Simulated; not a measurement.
## Barriers and T(E) in SiC/Be2C/ZrN

Aim: where the metal's Fermi level sits in the semiconductor's gap in SiC/Be2C/ZrN, and what the stack passes. The semiconductor is SiC zinc blende(111), undoped, with its far face capped by hydrogen, and the metal is ZrN rock salt(111), with Be2C fluorite(111) between them (whole trilayers). After relaxation the nearest pair at the metal is Zr–Be at 2.57 Å, at a slant. The common net has a side of 3.079 Å, which strains the semiconductor by -0.6 %, the layer between by +0.6 % and the metal by -5.3 %, against typed lattice constants near PBE's. The first steps treat the bulk crystals alone.

Calculated with an electronic-structure code; PBE DFT, plane waves, PAW files, in the first sound run; inputs show where later runs differ.

## Step 1: The starting structure

Symmetry: R3m, No. 160, trigonal system. The conventional cell has a = 3.079 Å, b = 3.079 Å, c = 7.617 Å, α = 90.00°, β = 90.00°, γ = 120.00°. Si has 4 C at 1.89 to 1.90 Å nearest. C has 4 Si at 1.89 to 1.90 Å nearest. Farther neighbours are not listed.

## Step 2: The strained electrode, electrode SiC zinc blende(111)

The electrode is held to the junction's net and relaxed along the normal; its spacing is used for the ideal lead layers.

Contents of input.yaml:

```yaml
crystal:
  lattice:
    - [3.079, 0.0, 0.0]
    - [-1.5395, 2.6664922183, 0.0]
    - [0.0, 0.0, 7.6174650705]
  atoms:
    - { symbol: Si, position: [0.0, 0.0, 0.0] }
    - { symbol: C, position: [0.0, 0.0, 0.25] }
    - { symbol: Si, position: [0.3333333333, 0.6666666667, 0.3333333333] }
    - { symbol: C, position: [0.3333333333, 0.6666666667, 0.5833333333] }
    - { symbol: Si, position: [0.6666666667, 0.3333333333, 0.6666666667] }
    - { symbol: C, position: [0.6666666667, 0.3333333333, 0.9166666667] }
kpoints:
  mp_grid: { grid: [12, 12, 4] }
scf:
  occupations: { method: fermi_dirac, width: 0.1 }
  max_iter: 150
hamiltonian:
  xc: pbe
relax:
  f_tol: 0.01
  max_steps: 40
  cell: { fix: [a, b, angles] }
```

Command:

```
$ dft run input.yaml --threads 4 --pin off --max-ram 16384MiB --backend cpu --events-out ev --progress --plain --runs-dir out
```

Numbers of over 12 decimals in the logs are rounded to 6 here.

Log:

```text
Engine: dft, aarch64-unknown-linux-gnu
Pseudopotentials: kind: paw
Pseudopotential: Si, paw, valence charge 4, recommended cutoff 420 eV (normal), Si.paw
Pseudopotential: C, paw, valence charge 4, recommended cutoff 420 eV (normal), C.paw
Functional definition: PBE
  parameter kappa = 0.804
  parameter beta = 0.066725
  exchange = pbe_x(kappa = kappa, mu = beta*pi^2/3)
  correlation = pbe_c(beta = beta)
Crystal: 6 atoms, lattice volume = 62.540 Å³
Basis set: ecut = 420 eV, 1225 PW (Γ), exchange–correlation on 48×48×108 points (8 copies of the dense FFT grid, shifted against one another)
Bands: 18, of which v1, the nominal top of the filled ones, is band 12 counted from 1 (11 counted from 0)
Symmetry: 18 space group operations
Space group: R3m (ITA 160), of the structure as read, at distance tolerance 4.0e-5 Å
k-points: 69 of 576 (time reversal used)
Non-local potential: Si, projectors of the file, l = 0: 2, l = 1: 2, l = 2: 2
Non-local potential: C, projectors of the file, l = 0: 2, l = 1: 2, l = 2: 1
PAW form: soft (Blöchl's): semilocal exchange-correlation on the pseudo side does not see the compensation charge
PAW one-centre angular grid: Si, 110 points (default); XC on 64 Gauss nodes
PAW one-centre angular grid: C, 110 points (default); XC on 64 Gauss nodes
Initial density: superposition of atomic densities (neutral atoms: chi_scale 0, normalization atom), corrected by the library's trained network
Initial wavefunctions: pseudopotential atomic-orbital guess
Functional: x = pbe(κ = 0.804, μ = 0.219515), c = pbe(β = 0.066725)
SCF iter   1: F=—  HF=-2661.471325 eV  |F-HF|=—  |Δ(HF+E_count)|=         —  Δρ=2.32e-3  dr2=3.49e-3  ethr=1.77e-3  ⟨swp⟩=5.8  Hψ=7169  notcnv=0
preconditioner: auto → none  [insulator: Δε(μ)=1.321 eV  Ē_g=11.908 eV  σ=0.100 eV  W_gap=1.00  n_scr=4 (ndim 8)  ℏωp=23.0 eV  f_vac=0.000  D(μ)=0.00/eV (n_scr^D=0)  ε∞_Penn≈4.7]
SCF iter   2: F=—  HF=-2661.471323 eV  |F-HF|=—  |Δ(HF+E_count)|=   2.11e-6  Δρ=5.53e-4  dr2=5.58e-5  ethr=1.46e-5  ⟨swp⟩=2.3  Hψ=2587  notcnv=0
SCF iter   3: F=—  HF=-2661.471497 eV  |F-HF|=—  |Δ(HF+E_count)|=   1.74e-4  Δρ=2.57e-4  dr2=1.15e-5  ethr=2.32e-7  ⟨swp⟩=2.8  Hψ=1981  notcnv=0
iter 4 did not close the SCF: its close was put off for the readings that it lacked (scf_convergence_deferred on its scf_iter line)
SCF iter   4: F=-2661.471543 eV  HF=-2661.471543 eV  |F-HF|=1.82e-7  |Δ(HF+E_count)|=   4.57e-5  Δρ=1.35e-5  dr2=5.09e-8  ethr=4.78e-8  ⟨swp⟩=2.0  Hψ=1946  notcnv=0
iter 5 did not close the SCF: its close was put off for the readings that it lacked (scf_convergence_deferred on its scf_iter line)
SCF iter   5: F=-2661.471543 eV  HF=-2661.471543 eV  |F-HF|=6.53e-10  |Δ(HF+E_count)|=   2.04e-7  Δρ=1.62e-6  dr2=1.23e-9  ethr=2.12e-10  ⟨swp⟩=2.0  Hψ=1963  notcnv=0
SCF iter   6: F=-2661.471543 eV  HF=-2661.471543 eV  |F-HF|=6.50e-11  |Δ(HF+E_count)|=  8.29e-10  Δρ=3.61e-7  dr2=4.82e-11  ethr=5.12e-12  ⟨swp⟩=1.3  Hψ=3509  notcnv=0
SCF 1 converged in 6 iterations: F = -2661.471543 eV  dr2 = 4.82e-11
  greatest PAW one-centre occupation: 0.644 electrons in one spin orbital (limit 2), on the C atom at site 5 (counted from 0), in its partial waves of l = 0
relax step   1: F+E_penalty+E_count = -2661.47154317 eV  Δ(F+E_penalty+E_count) = +0.000e0 eV  max|allowed force component| = 8.663e-2 eV/Å  Δτ_max = 0.0000 Å  P = +1.642 GPa  Ω = 62.540 Å³  fix = [a, b, alpha, beta, gamma]  reactions: a +3.410, b +3.410 GPa  (6 SCF iters, dr2 threshold 1.00e-7 eV, accepted)
Crystal: 6 atoms, lattice volume = 62.415 Å³
Basis set: ecut = 420 eV, 1213 PW (Γ), exchange–correlation on 48×48×108 points (8 copies of the dense FFT grid, shifted against one another)
Initial density: handed on by an earlier stage of this run
Initial wavefunctions: those handed on with the density
iter 1 solved again at ethr=9.64e-7 eV; its pass at ethr=3.10e-3 eV (dr2=2.31e-4 eV) is discarded
SCF iter   1: F=—  HF=-2661.472854 eV  |F-HF|=—  |Δ(HF+E_count)|=         —  Δρ=6.03e-4  dr2=2.47e-4  ethr=9.64e-7  ⟨swp⟩=2.8  Hψ=6906  notcnv=0
preconditioner: auto → none  [insulator: Δε(μ)=1.353 eV  Ē_g=11.935 eV  σ=0.100 eV  W_gap=1.00  n_scr=4 (ndim 8)  ℏωp=23.0 eV  f_vac=0.000  D(μ)=0.00/eV (n_scr^D=0)  ε∞_Penn≈4.7]
SCF iter   2: F=—  HF=-2661.472803 eV  |F-HF|=—  |Δ(HF+E_count)|=   5.08e-5  Δρ=1.50e-4  dr2=1.07e-5  ethr=9.64e-7  ⟨swp⟩=2.1  Hψ=1893  notcnv=0
iter 3 did not close the SCF: its close was put off for the readings that it lacked (scf_convergence_deferred on its scf_iter line)
SCF iter   3: F=-2661.472800 eV  HF=-2661.472800 eV  |F-HF|=1.10e-9  |Δ(HF+E_count)|=   2.83e-6  Δρ=4.12e-5  dr2=5.52e-7  ethr=4.48e-8  ⟨swp⟩=2.4  Hψ=2095  notcnv=0
iter 4 did not close the SCF: its close was put off for the readings that it lacked (scf_convergence_deferred on its scf_iter line)
SCF iter   4: F=-2661.472801 eV  HF=-2661.472801 eV  |F-HF|=9.60e-9  |Δ(HF+E_count)|=   3.69e-8  Δρ=6.89e-6  dr2=1.20e-8  ethr=2.30e-9  ⟨swp⟩=2.0  Hψ=2070  notcnv=0
iter 5 did not close the SCF: its close was put off for the readings that it lacked (scf_convergence_deferred on its scf_iter line)
SCF iter   5: F=-2661.472801 eV  HF=-2661.472801 eV  |F-HF|=2.36e-10  |Δ(HF+E_count)|=   1.03e-8  Δρ=8.19e-7  dr2=2.25e-10  ethr=5.02e-11  ⟨swp⟩=2.8  Hψ=2188  notcnv=0
SCF iter   6: F=-2661.472801 eV  HF=-2661.472801 eV  |F-HF|=8.19e-12  |Δ(HF+E_count)|=  2.74e-10  Δρ=1.36e-7  dr2=5.05e-12  ethr=1.00e-12  ⟨swp⟩=1.0  Hψ=3549  notcnv=0
SCF 2 converged in 6 iterations: F = -2661.472801 eV  dr2 = 5.05e-12
relax step   2: F+E_penalty+E_count = -2661.47280054 eV  Δ(F+E_penalty+E_count) = -1.257e-3 eV  max|allowed force component| = 7.127e-2 eV/Å  Δτ_max = 0.0000 Å  P = +2.077 GPa  Ω = 62.415 Å³  energy of the carried Pulay correction = +2.234e-4 eV  fix = [a, b, alpha, beta, gamma]  reactions: a +3.497, b +3.497 GPa  (6 SCF iters, dr2 threshold 6.00e-7 eV, accepted)
Crystal: 6 atoms, lattice volume = 62.345 Å³
iter 1 solved again at ethr=5.69e-7 eV; its pass at ethr=3.10e-3 eV (dr2=1.37e-4 eV) is discarded
SCF iter   1: F=—  HF=-2661.473428 eV  |F-HF|=—  |Δ(HF+E_count)|=         —  Δρ=5.03e-4  dr2=1.54e-4  ethr=5.69e-7  ⟨swp⟩=2.7  Hψ=6771  notcnv=0
preconditioner: auto → none  [insulator: Δε(μ)=1.346 eV  Ē_g=11.943 eV  σ=0.100 eV  W_gap=1.00  n_scr=4 (ndim 8)  ℏωp=23.0 eV  f_vac=0.000  D(μ)=0.00/eV (n_scr^D=0)  ε∞_Penn≈4.7]
SCF iter   2: F=—  HF=-2661.473394 eV  |F-HF|=—  |Δ(HF+E_count)|=   3.47e-5  Δρ=1.41e-4  dr2=8.74e-6  ethr=5.69e-7  ⟨swp⟩=2.4  Hψ=1947  notcnv=0
iter 3 did not close the SCF: its close was put off for the readings that it lacked (scf_convergence_deferred on its scf_iter line)
SCF iter   3: F=-2661.473391 eV  HF=-2661.473391 eV  |F-HF|=1.05e-8  |Δ(HF+E_count)|=   2.85e-6  Δρ=3.14e-5  dr2=2.91e-7  ethr=3.64e-8  ⟨swp⟩=2.6  Hψ=2045  notcnv=0
iter 4 did not close the SCF: its close was put off for the readings that it lacked (scf_convergence_deferred on its scf_iter line)
SCF iter   4: F=-2661.473391 eV  HF=-2661.473391 eV  |F-HF|=2.39e-9  |Δ(HF+E_count)|=   8.58e-9  Δρ=6.52e-6  dr2=1.22e-8  ethr=1.21e-9  ⟨swp⟩=2.2  Hψ=2051  notcnv=0
iter 5 did not close the SCF: its close was put off for the readings that it lacked (scf_convergence_deferred on its scf_iter line)
SCF iter   5: F=-2661.473391 eV  HF=-2661.473391 eV  |F-HF|=1.24e-10  |Δ(HF+E_count)|=   3.76e-9  Δρ=6.39e-7  dr2=1.28e-10  ethr=5.07e-11  ⟨swp⟩=2.1  Hψ=2068  notcnv=0
SCF iter   6: F=-2661.473391 eV  HF=-2661.473391 eV  |F-HF|=4.55e-12  |Δ(HF+E_count)|=  1.41e-10  Δρ=1.15e-7  dr2=3.28e-12  ethr=1.00e-12  ⟨swp⟩=1.0  Hψ=3604  notcnv=0
SCF 3 converged in 6 iterations: F = -2661.473391 eV  dr2 = 3.28e-12
  greatest PAW one-centre occupation: 0.645 electrons in one spin orbital (limit 2), on the C atom at site 5 (counted from 0), in its partial waves of l = 0
relax step   3: F+E_penalty+E_count = -2661.47339099 eV  Δ(F+E_penalty+E_count) = -5.905e-4 eV  max|allowed force component| = 2.234e-2 eV/Å  Δτ_max = 0.0011 Å  P = +2.317 GPa  Ω = 62.345 Å³  energy of the carried Pulay correction = +3.485e-4 eV  fix = [a, b, alpha, beta, gamma]  reactions: a +3.468, b +3.468 GPa  (6 SCF iters, dr2 threshold 6.00e-7 eV, accepted)
[...]
relax step   4: F+E_penalty+E_count = -2661.47341563 eV  Δ(F+E_penalty+E_count) = -2.464e-5 eV  max|allowed force component| = 4.765e-6 eV/Å  Δτ_max = 0.0006 Å  P = +2.277 GPa  Ω = 62.356 Å³  energy of the carried Pulay correction = +3.301e-4 eV  fix = [a, b, alpha, beta, gamma]  reactions: a +3.414, b +3.414 GPa  (6 SCF iters, dr2 threshold 3.12e-8 eV, accepted)
Initial wavefunctions: pseudopotential atomic-orbital guess (no wavefunctions were taken with the density)
iter 1 solved again at ethr=7.81e-8 eV; its pass at ethr=3.10e-3 eV (dr2=1.87e-5 eV) is discarded
SCF iter   1: F=—  HF=-2661.473088 eV  |F-HF|=—  |Δ(HF+E_count)|=         —  Δρ=1.50e-5  dr2=2.16e-8  ethr=7.81e-8  ⟨swp⟩=3.0  Hψ=10488  notcnv=0
preconditioner: auto → none  [insulator: Δε(μ)=1.340 eV  Ē_g=11.940 eV  σ=0.100 eV  W_gap=1.00  n_scr=4 (ndim 8)  ℏωp=23.0 eV  f_vac=0.000  D(μ)=0.00/eV (n_scr^D=0)  ε∞_Penn≈4.7]
SCF iter   2: F=—  HF=-2661.473109 eV  |F-HF|=—  |Δ(HF+E_count)|=   2.10e-5  Δρ=7.83e-6  dr2=5.87e-9  ethr=9.00e-11  ⟨swp⟩=3.0  Hψ=2570  notcnv=0
SCF iter   3: F=—  HF=-2661.473109 eV  |F-HF|=—  |Δ(HF+E_count)|=   1.43e-8  Δρ=3.22e-6  dr2=8.62e-10  ethr=2.45e-11  ⟨swp⟩=2.1  Hψ=2067  notcnv=0
iter 4 did not close the SCF: its close was put off for the readings that it lacked (scf_convergence_deferred on its scf_iter line)
SCF iter   4: F=-2661.473109 eV  HF=-2661.473109 eV  |F-HF|=4.55e-12  |Δ(HF+E_count)|=   3.29e-9  Δρ=2.96e-7  dr2=3.22e-11  ethr=3.59e-12  ⟨swp⟩=2.0  Hψ=2033  notcnv=0
iter 5 did not close the SCF: its close was put off for the readings that it lacked (scf_convergence_deferred on its scf_iter line)
SCF iter   5: F=-2661.473109 eV  HF=-2661.473109 eV  |F-HF|=2.73e-12  |Δ(HF+E_count)|=  6.82e-12  Δρ=7.10e-8  dr2=1.85e-12  ethr=1.00e-12  ⟨swp⟩=1.0  Hψ=1242  notcnv=0
SCF iter   6: F=-2661.473109 eV  HF=-2661.473109 eV  |F-HF|=4.55e-13  |Δ(HF+E_count)|=  2.27e-12  Δρ=2.17e-8  dr2=1.72e-13  ethr=1.00e-12  ⟨swp⟩=2.0  Hψ=3588  notcnv=0
SCF 5 converged in 6 iterations: F = -2661.473109 eV  dr2 = 1.72e-13
relax step   5: F+E_penalty+E_count = -2661.47310927 eV  Δ(F+E_penalty+E_count) = +3.064e-4 eV  max|allowed force component| = 3.488e-5 eV/Å  Δτ_max = 0.0000 Å  P = +2.269 GPa  Ω = 62.356 Å³  fix = [a, b, alpha, beta, gamma]  reactions: a +3.410, b +3.410 GPa  stress off target by 1.29e-2 GPa on what of the cell is left free  SCF on the basis re-selected at this cell (its energy is not comparable with the rows above)  (6 SCF iters)
basis re-selected at this cell: Δ(F+E_penalty+E_count) = +3.064e-4 eV, ΔP = -0.008 GPa vs the last step (what re-selecting the basis moved, of the pressure what is left beyond the Pulay correction that the steps carried, after the strain that the cell walked since its last selection, with what the two solves' SCF thresholds leave and, on support functions, any second-order correction that the steps lacked; it is no m [...]
SCF converged after 6 iterations
Free energy (F): -2661.473109 eV
Harris-Foulkes:  -2661.473109 eV  (|F-HF|=4.55e-13)
Internal energy: -2661.473052 eV  (E = F + TS)
E sigma→0 (E₀):  -2661.473081 eV
Entropy (-TS):   -0.000057 eV (-0.010 meV/atom)
Fermi energy:    10.199211 eV
--- Per-component energies (eV) ---
  E_band       = 85.007474
  E_kinetic    = 406.435360
  E_local      = -314.044078  (includes V_loc(G=0)·N_el)
  E_nonlocal   = 155.379930
  E_hartree    = 96.303239
  E_xc         = -316.267673
  E_vxc        = -327.794499  (∫ρ·V_xc dr)
  E_paw        = -1836.210048  (= ΣΔE_a)
  E_vpaw       = -27.575757  (= ΣTr[D̂ρ^β])
  E_aug_tail   = 0.000036  (compensation charges beyond the density's cutoff)
  E_ewald      = -853.069818
  E_smearing   = -0.000057  (= −TS)
  E_closure    = 0.000000  (closes the sum)
  Σ components = -2661.473109   (vs F -2661.473109, Δ=0.00e0)
--- Forces (eV/Å), atoms counted from 1 ---
  atom   1  Si    -0.00000000     0.00000000     0.00003507
  atom   2  C      0.00000000    -0.00000000    -0.00003468
  atom   3  Si    -0.00000000     0.00000000     0.00003507
  atom   4  C      0.00000000    -0.00000000    -0.00003468
  atom   5  Si    -0.00000000     0.00000000     0.00003507
  atom   6  C      0.00000000    -0.00000000    -0.00003468
  max |Σ_I F_I| component: 1.16e-6 eV/Å
--- Stress (GPa, compression-positive) ---
        3.409590      -0.000000       0.000000
        0.000000       3.409590      -0.000000
       -0.000000      -0.000000      -0.012867
  P = ⅓ Tr σ = 2.2688 GPa (22.688 kbar)
--- Relaxed structure (4 steps of the walk, 4 accepted, 1 SCFs on fresh bases) ---
  F+E_penalty+E_count = -2661.47310927 eV   max|allowed force component| = 3.488e-5 eV/Å   (the final SCF, on the basis selected at the relaxed cell)
  cell:  # Å, volume = 62.3558 Å³
    - [3.079000, 0, 0]
    - [-1.539500, 2.666492, 0]
    - [0, 0, 7.594983]
  atoms:
    - { symbol: Si, position: [0, 0, 0.000223332] }
    - { symbol: C, position: [0, 0, 0.249777] }
    - { symbol: Si, position: [0.333333, 0.666667, 0.333557] }
    - { symbol: C, position: [0.333333, 0.666667, 0.583110] }
    - { symbol: Si, position: [0.666667, 0.333333, 0.666890] }
    - { symbol: C, position: [0.666667, 0.333333, 0.916443] }
```

Run time: 10 s. Hardware: 4 threads of Arm Neoverse V1, shared host; peak memory 0.43 GiB; 38 s of CPU time.

The steps of the relaxation:

| step | energy less that of the first step (eV) | largest force component (eV/Å) | pressure (GPa) | volume (Å³) |
| --- | --- | --- | --- | --- |
| 1 | 0.0000 | 0.0866 | 1.64 | 62.54 |
| 2 | -0.0013 | 0.0713 | 2.08 | 62.42 |
| 3 | -0.0018 | 0.0223 | 2.32 | 62.35 |
| 4 | -0.0019 | 0.0000 | 2.28 | 62.36 |
| 5* | -0.0016 | 0.0000 | 2.27 | 62.36 |

Relaxation steps marked * repeat the geometry before them on a plane-wave basis chosen anew for their cell, so energy and pressure can jump there.

The run keeps the 18 symmetry operations that it works with, so distortions that break them were not tested.

| conventional cell, symmetrised | before | after | change |
| --- | --- | --- | --- |
| a (Å) | 3.079 | 3.079 | +0.0 % |
| b (Å) | 3.079 | 3.079 | +0.0 % |
| c (Å) | 7.617 | 7.595 | -0.3 % |
| volume (Å³/atom) | 10.42 | 10.39 | -0.3 % |

The relaxed structure:

```xyz
6
Lattice="3.0790 0.0000 0.0000 -1.5395 2.6665 0.0000 0.0000 0.0000 7.5950" Properties=species:S:1:pos:R:3 pbc="T T T"
Si    0.0000    0.0000    0.0017
C     0.0000    0.0000    1.8970
Si    0.0000    1.7777    2.5334
C     0.0000    1.7777    4.4287
Si    1.5395    0.8888    5.0650
C     1.5395    0.8888    6.9604
```

This step gave:

```
free energy  : -2661.4731 eV
Fermi energy : 10.20 eV
pressure     : 2.269 GPa
```

The relaxation ends with a largest force component of 3.5e-5 eV/Å.

(Part 1 of 5 ends here.)

[Logs are printed without paths, hosts, clocks, repeated set-up lines and the standing remarks that a program may print on its own settings, such as how far it seeks lower states.]

[Hosts, paths, dates, database ids (printed as entryN), source tags and the programs' standing remarks are cut or masked in the printed files.]
